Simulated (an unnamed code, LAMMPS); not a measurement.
# A frame of liquid Al2O3 from 2400 K, run at 300 K (105 atoms): a short ab initio trajectory, part 2 of 3

How do the atoms of a frame of liquid Al2O3 from 2400 K, run at 300 K (105 atoms) move, and what local order do they keep?

unnamed code; Kohn-Sham DFT, PBE, PAW (set soft_2), plane waves.

The cell: 42 Al and 63 O. The starting topology of bonds comes from the classical model. The cell was made at 2400 K but the dynamics is set to 300 K: the trajectory isn't one at 2400 K. Sampling is at Γ alone, for a cell whose shortest periodic width is 11 Å.

So far. Step 3 (Single point at the start): Neighbours are counted within 2.49 Å (O-Al).

### 4. Dynamics started at 300 K

A Langevin thermostat couples each atom to a heat bath, at the price of damped dynamics. The time step is 1.0 fs.

input.yaml

```yaml
crystal:
  lattice:
    - [10.6756, 0.0, 0.0]
    - [0.0, 10.6756, 0.0]
    - [0.0, 0.0, 10.6756]
  atoms:
    [... the 105 atom lines of step 3 ...]
kpoints:
  mp_grid: { grid: [1, 1, 1] }
hamiltonian:
  xc: pbe
scf:
  occupations: { method: fermi_dirac, width: 0.207 }
output:
  forces: true
md:
  timestep: 1.0
  n_steps: 270
  ensemble: nvt_langevin
  temperature: 300
  initial_velocities: maxwell_boltzmann
  seed: 6856
```

Run with:

```
dft run input.yaml --threads 4 --pin off --max-ram 8192MiB --backend cpu --events-out ev --progress --plain --runs-dir out
```

Numbers of over 12 decimals in the logs are rounded to 6 here.

What it wrote:

```text
Warning: md: disabling space-group detection — thermal motion breaks the input geometry's symmetry, so no spatial operation reduces the k-mesh or symmetrises the density; time reversal is kept, so that k and −k are solved as one point where they differ and the mesh holds both, and exact exchange and, on two spinor components, a DFT+U term hold to it where the run has them: [...]
[...]
Crystal: 105 atoms, lattice volume = 1216.681 Å³
Basis set: ecut = 420 eV, 23847 PW (Γ), exchange–correlation on 144×144×144 points (8 copies of the dense FFT grid, shifted against one another)
Bands: 372, of which v1, the nominal top of the filled ones, is band 252 counted from 1 (251 counted from 0)
Symmetry: 1 space group operations
k-points: 1
[...]
SCF iter   1: F=—  HF=-58415.277073 eV  |F-HF|=—  |Δ(HF+E_count)|=         —  Δρ=3.46e-3  dr2=1.69e-1  ethr=1.77e-3  ⟨swp⟩=5.0  Hψ=1584  notcnv=0  defer=51
[...]
SCF iter  10: F=-58415.264829 eV  HF=-58415.264829 eV  |F-HF|=5.49e-8  |Δ(HF+E_count)|=   4.75e-7  Δρ=2.32e-6  dr2=7.39e-8  ethr=1.98e-11  ⟨swp⟩=3.0  Hψ=1127  notcnv=0
SCF 1 converged in 10 iterations: F = -58415.264829 eV  dr2 = 7.39e-8
[...]
md step     0: t =     0.00 fs  T =   297.1 K  F+E_penalty+E_count = -58415.26482867 eV  E_kin = 4.032912 eV  (10 SCF iters)
[...]
md step     1: t =     1.00 fs  T =   330.6 K  F+E_penalty+E_count = -58415.62058206 eV  E_kin = 4.487023 eV  (9 SCF iters)
[...]
md step     2: t =     2.00 fs  T =   428.3 K  F+E_penalty+E_count = -58416.92830186 eV  E_kin = 5.813375 eV  (9 SCF iters)
md step     3: t =     3.00 fs  T =   568.9 K  F+E_penalty+E_count = -58418.99216672 eV  E_kin = 7.721102 eV  (9 SCF iters)
md step     4: t =     4.00 fs  T =   741.1 K  F+E_penalty+E_count = -58421.52268417 eV  E_kin = 10.057874 eV  (9 SCF iters)
md step     5: t =     5.00 fs  T =   927.3 K  F+E_penalty+E_count = -58424.20968805 eV  E_kin = 12.586088 eV  (6 SCF iters)
md step     6: t =     6.00 fs  T =  1098.9 K  F+E_penalty+E_count = -58426.81009514 eV  E_kin = 14.915127 eV  (6 SCF iters)
md step     7: t =     7.00 fs  T =  1254.1 K  F+E_penalty+E_count = -58429.14129440 eV  E_kin = 17.021154 eV  (6 SCF iters)
md step     8: t =     8.00 fs  T =  1383.3 K  F+E_penalty+E_count = -58431.09673080 eV  E_kin = 18.774246 eV  (6 SCF iters)
md step     9: t =     9.00 fs  T =  1481.0 K  F+E_penalty+E_count = -58432.63299404 eV  E_kin = 20.100148 eV  (6 SCF iters)
md step    10: t =    10.00 fs  T =  1537.9 K  F+E_penalty+E_count = -58433.74748810 eV  E_kin = 20.872937 eV  (9 SCF iters)
md step    11: t =    11.00 fs  T =  1562.8 K  F+E_penalty+E_count = -58434.47790756 eV  E_kin = 21.211005 eV  (6 SCF iters)
md step    12: t =    12.00 fs  T =  1550.6 K  F+E_penalty+E_count = -58434.87873568 eV  E_kin = 21.045382 eV  (6 SCF iters)
md step    13: t =    13.00 fs  T =  1553.7 K  F+E_penalty+E_count = -58435.03941915 eV  E_kin = 21.087413 eV  (6 SCF iters)
md step    14: t =    14.00 fs  T =  1526.0 K  F+E_penalty+E_count = -58435.03593532 eV  E_kin = 20.711507 eV  (6 SCF iters)
md step    15: t =    15.00 fs  T =  1493.0 K  F+E_penalty+E_count = -58434.92008553 eV  E_kin = 20.264018 eV  (6 SCF iters)
md step    16: t =    16.00 fs  T =  1442.6 K  F+E_penalty+E_count = -58434.76350544 eV  E_kin = 19.579191 eV  (6 SCF iters)
md step    17: t =    17.00 fs  T =  1398.9 K  F+E_penalty+E_count = -58434.63632030 eV  E_kin = 18.986477 eV  (6 SCF iters)
md step    18: t =    18.00 fs  T =  1374.0 K  F+E_penalty+E_count = -58434.59917713 eV  E_kin = 18.648585 eV  (6 SCF iters)
md step    19: t =    19.00 fs  T =  1366.0 K  F+E_penalty+E_count = -58434.69254260 eV  E_kin = 18.539524 eV  (6 SCF iters)
md step    20: t =    20.00 fs  T =  1355.6 K  F+E_penalty+E_count = -58434.91962192 eV  E_kin = 18.398924 eV  (8 SCF iters)
md step    21: t =    21.00 fs  T =  1368.2 K  F+E_penalty+E_count = -58435.27331867 eV  E_kin = 18.569458 eV  (6 SCF iters)
md step    22: t =    22.00 fs  T =  1402.0 K  F+E_penalty+E_count = -58435.74814750 eV  E_kin = 19.028869 eV  (6 SCF iters)
md step    23: t =    23.00 fs  T =  1421.0 K  F+E_penalty+E_count = -58436.30966488 eV  E_kin = 19.285693 eV  (6 SCF iters)
[...]
md step   263: t =   263.00 fs  T =   508.0 K  F+E_penalty+E_count = -58456.13300413 eV  E_kin = 6.894564 eV  (6 SCF iters)
md step   264: t =   264.00 fs  T =   511.5 K  F+E_penalty+E_count = -58456.20771584 eV  E_kin = 6.942396 eV  (6 SCF iters)
md step   265: t =   265.00 fs  T =   500.1 K  F+E_penalty+E_count = -58456.27107208 eV  E_kin = 6.788006 eV  (6 SCF iters)
md step   266: t =   266.00 fs  T =   503.0 K  F+E_penalty+E_count = -58456.32855193 eV  E_kin = 6.826902 eV  (6 SCF iters)
md step   267: t =   267.00 fs  T =   494.3 K  F+E_penalty+E_count = -58456.37387532 eV  E_kin = 6.708956 eV  (6 SCF iters)
md step   268: t =   268.00 fs  T =   494.6 K  F+E_penalty+E_count = -58456.40006165 eV  E_kin = 6.712662 eV  (5 SCF iters)
md step   269: t =   269.00 fs  T =   504.2 K  F+E_penalty+E_count = -58456.41022162 eV  E_kin = 6.843787 eV  (6 SCF iters)
[...]
md step   270: t =   270.00 fs  T =   500.4 K  F+E_penalty+E_count = -58456.40523356 eV  E_kin = 6.791604 eV  (8 SCF iters)
SCF converged after 8 iterations
Free energy (F): -58456.405234 eV
[...]
Internal energy: -58456.395611 eV  (E = F + TS)
E sigma→0 (E₀):  -58456.400422 eV
Entropy (-TS):   -0.009623 eV (-0.092 meV/atom)
Fermi energy:    6.374571 eV
[...]
--- Forces (eV/Å), atoms counted from 1 ---
  atom   1  Al     0.09954389    -0.52881259    -0.07797563
  atom   2  Al     0.43379323     0.17990348     0.37557950
  atom   3  Al     0.47517702     0.18445028     0.93096554
  atom   4  Al     0.88974919     1.05811871     1.24917350
  atom   5  Al    -0.75675676    -1.06060802    -0.83727872
  atom   6  Al    -2.58273135     0.36180751     0.81920274
  atom   7  Al    -0.24160760     0.97609487    -0.48719936
  atom   8  Al     0.84873427     1.09026582    -0.13434228
  atom   9  Al     0.23107516     0.86802481     0.00216013
  atom  10  Al    -0.60192707    -0.14878982    -0.71178121
  atom  11  Al    -1.04607575    -0.07125798    -0.80643968
  atom  12  Al     0.95781934    -0.34359464    -1.26655748
  atom  13  Al    -0.73802570    -0.14763276     0.48877782
  atom  14  Al    -1.65918384     0.53838409    -1.19516538
[...]
atom 104  O     -1.27842247     0.02247475    -0.54226746
  atom 105  O      0.80814058    -0.57053272     0.04756157
  max |Σ_I F_I| component: 1.44e-4 eV/Å
--- MD trajectory: 270 steps, t = 0.0 → 270.0 fs ---
  final state: T = 500.4 K   F+E_penalty+E_count = -58456.40523356 eV   E_kin = 6.791604 eV
```

Elapsed: 43 min, on 4 threads of Arm Neoverse V2, shared host; peak memory 1.6 GiB; 2.7 h of CPU time.

The program notes that it switched symmetry off.

The trajectory, sampled:

| time (fs) | T (K) | potential (meV/atom) |
| --- | --- | --- |
| 0.0 | 297 | 0.0 |
| 18.0 | 1374 | -184.1 |
| 36.0 | 1324 | -231.2 |
| 54.0 | 1102 | -241.3 |
| 72.0 | 1122 | -268.4 |
| 90.0 | 1074 | -293.2 |
| 108.0 | 910 | -313.3 |
| 126.0 | 801 | -321.1 |
| 144.0 | 710 | -326.0 |
| 162.0 | 622 | -331.5 |
| 180.0 | 725 | -359.1 |
| 198.0 | 611 | -357.0 |
| 216.0 | 553 | -362.4 |
| 234.0 | 568 | -372.3 |
| 252.0 | 567 | -387.4 |
| 270.0 | 500 | -391.8 |

Mean square displacement from the first frame to the last: Al 0.31 Å², O 0.26 Å².

The mean square displacement by time lag:

| time lag (fs) | Al (Å²) | O (Å²) |
| --- | --- | --- |
| 1.0 | 8.1e-5 | 1.3e-4 |
| 6.0 | 0.00285 | 0.00457 |
| 12.0 | 0.0107 | 0.0168 |
| 17.0 | 0.0197 | 0.0302 |
| 28.0 | 0.0415 | 0.0594 |
| 34.0 | 0.0524 | 0.0724 |
| 40.0 | 0.0621 | 0.0833 |
| 45.0 | 0.0693 | 0.0914 |
| 51.0 | 0.0775 | 0.100 |
| 56.0 | 0.0842 | 0.107 |
| 62.0 | 0.0920 | 0.115 |
| 73.0 | 0.106 | 0.127 |
| 79.0 | 0.114 | 0.134 |
| 84.0 | 0.120 | 0.139 |
| 90.0 | 0.128 | 0.146 |
| 95.0 | 0.134 | 0.152 |
| 101.0 | 0.141 | 0.158 |
| 107.0 | 0.147 | 0.163 |
| 118.0 | 0.157 | 0.172 |
| 123.0 | 0.161 | 0.175 |
| 129.0 | 0.165 | 0.179 |
| 135.0 | 0.168 | 0.184 |

Over the second half of 270 fs the temperature averages 612 K, falling from about 680 to 531 K (means over the first and last quarter of that half). From first frame to last Al has the largest mean square displacement, 0.31 Å² at the end; the farthest move is 1.05 Å. The mean temperature of 612 K lies well off the 300 K of the input, so the thermostat hasn't yet brought the run to equilibrium. The count of bonds goes from 184 in the first frame to 189 in the last, by one set of cutoffs: 12 pairs passed out of them and 17 came within. The run spans 0.27 ps, too short for its means to be equilibrium values.

### 5. Structure statistics late in the run

The g(r) is a mean over the second half; what follows it is taken at the last frame.

Bonds before and after, by the cutoffs listed below:

| pair | bonds before | bonds after | mean before (Å) | mean after (Å) | spread before (Å) | spread after (Å) |
| --- | --- | --- | --- | --- | --- | --- |
| O-Al | 184 | 189 | 1.884 | 1.868 | 0.217 | 0.140 |

Density 2.92 g/cm³, 11.59 Å³ an atom.

Mean of 14 frames. g(r), total and by pair (bins of 0.2 Å):

| r (Å) | total | O-O | O-Al | Al-Al |
| --- | --- | --- | --- | --- |
| 1.60 | 0.28 | 0.00 | 0.58 | 0.00 |
| 1.80 | 3.30 | 0.00 | 6.87 | 0.00 |
| 2.00 | 0.98 | 0.00 | 2.04 | 0.00 |
| 2.20 | 0.19 | 0.04 | 0.36 | 0.00 |
| 2.40 | 0.30 | 0.60 | 0.16 | 0.02 |
| 2.60 | 0.74 | 1.67 | 0.16 | 0.40 |
| 2.80 | 1.29 | 2.64 | 0.26 | 1.31 |
| 3.00 | 1.38 | 2.38 | 0.41 | 2.10 |
| 3.20 | 1.25 | 1.38 | 0.64 | 2.83 |
| 3.40 | 0.99 | 0.74 | 0.87 | 1.90 |
| 3.60 | 0.85 | 0.55 | 1.11 | 0.75 |
| 3.80 | 0.84 | 0.55 | 1.18 | 0.51 |
| 4.00 | 0.92 | 0.57 | 1.33 | 0.52 |
| 4.20 | 1.04 | 0.57 | 1.56 | 0.56 |
| 4.40 | 1.07 | 0.72 | 1.49 | 0.61 |
| 4.60 | 1.03 | 0.95 | 1.17 | 0.77 |
| 4.80 | 1.06 | 1.16 | 1.01 | 0.97 |
| 5.00 | 0.97 | 1.29 | 0.70 | 1.04 |
| 5.20 | 0.99 | 1.33 | 0.65 | 1.27 |

Bonds by pair of elements; cutoffs follow the first minimum of g(r), held within bounds set by covalent radii, and pairs that aren't listed don't count as bonded:

| pair A-B | cutoff (Å) | bonds | mean length (Å) | spread (Å) | shortest (Å) | B about A | A about B |
| --- | --- | --- | --- | --- | --- | --- | --- |
| O-Al | 2.48 | 189 | 1.87 | 0.14 | 1.66 | 3 | 4.5 |

How many atoms have how many bonded neighbours:

| element | mean | 2 | 3 | 4 | 5 | 6 |
| --- | --- | --- | --- | --- | --- | --- |
| Al | 4.5 | 0 | 0 | 24 | 15 | 3 |
| O | 3 | 5 | 53 | 5 | 0 | 0 |

Bond angles (no mean is given where the spread exceeds 20°):

| angle | count | mean (°) | spread (°) |
| --- | --- | --- | --- |
| O-Al-O | 339 | - | - |
| Al-O-Al | 194 | 116 | 16.9 |

Oxygen atoms by the number of network formers (Si, P, Ge, B, Al, As, Ga) bound to them:

| network formers bound to O | O atoms | per cent |
| --- | --- | --- |
| 0 | 0 | 0 |
| 1 | 0 | 0 |
| 2 | 5 | 7.9 |
| 3 | 53 | 84.1 |
| 4 | 5 | 7.9 |

Network units: each former by its oxygen neighbours and how many of them bridge to another former:

| former | O neighbours | bridging O | atoms |
| --- | --- | --- | --- |
| Al | 4 | 4 | 24 |
| Al | 5 | 5 | 15 |
| Al | 6 | 6 | 3 |

Bond length by coordination (bonds to H left out):

| element | coordination | atoms | mean bond length (Å) |
| --- | --- | --- | --- |
| Al | 4 | 24 | 1.80 |
| Al | 5 | 15 | 1.91 |
| Al | 6 | 3 | 2.05 |
| O | 2 | 5 | 1.74 |
| O | 3 | 53 | 1.86 |
| O | 4 | 5 | 2.00 |

Rings of the network by King's shortest-path rule, up to 12 atoms, one path for each pair of neighbours; H, halogens, alkali and alkaline-earth atoms are left out, and the last column divides by all other atoms, bonded or not:

| ring size (atoms) | rings | per network atom |
| --- | --- | --- |
| 4 | 28 | 0.267 |
| 6 | 57 | 0.543 |
| 8 | 100 | 0.952 |
| 10 | 26 | 0.248 |

First main peaks of g(r), for some of the pairs, lie near 2.8 Å (O-O), 1.8 Å (O-Al) and 3.2 Å (Al-Al). With the cutoffs above, 57 % of Al atoms have 4 and 84 % of O atoms have 3 bonded neighbours. 8 % of the oxygens bridge two formers (Al) and 0 % are non-bridging; 84 % join three; 8 % join four. The commonest Al unit has 4 oxygens, 4 of them shared with other formers (24 of 42 atoms). Bonds at O atoms with 2 neighbours average 1.74 Å, against 2.00 Å at those with 4. Rings of 8 atoms are the most common (47 % of those counted); sizes run from 4 to 10.

[end of part 2 of 3]

[Logs are printed without paths, hosts, clocks, repeated set-up lines and the standing remarks that a program may print on its own settings, such as how far it seeks lower states.]

[Hosts, paths, dates, database ids (printed as entryN), source tags and the programs' standing remarks are cut or masked in the printed files.]
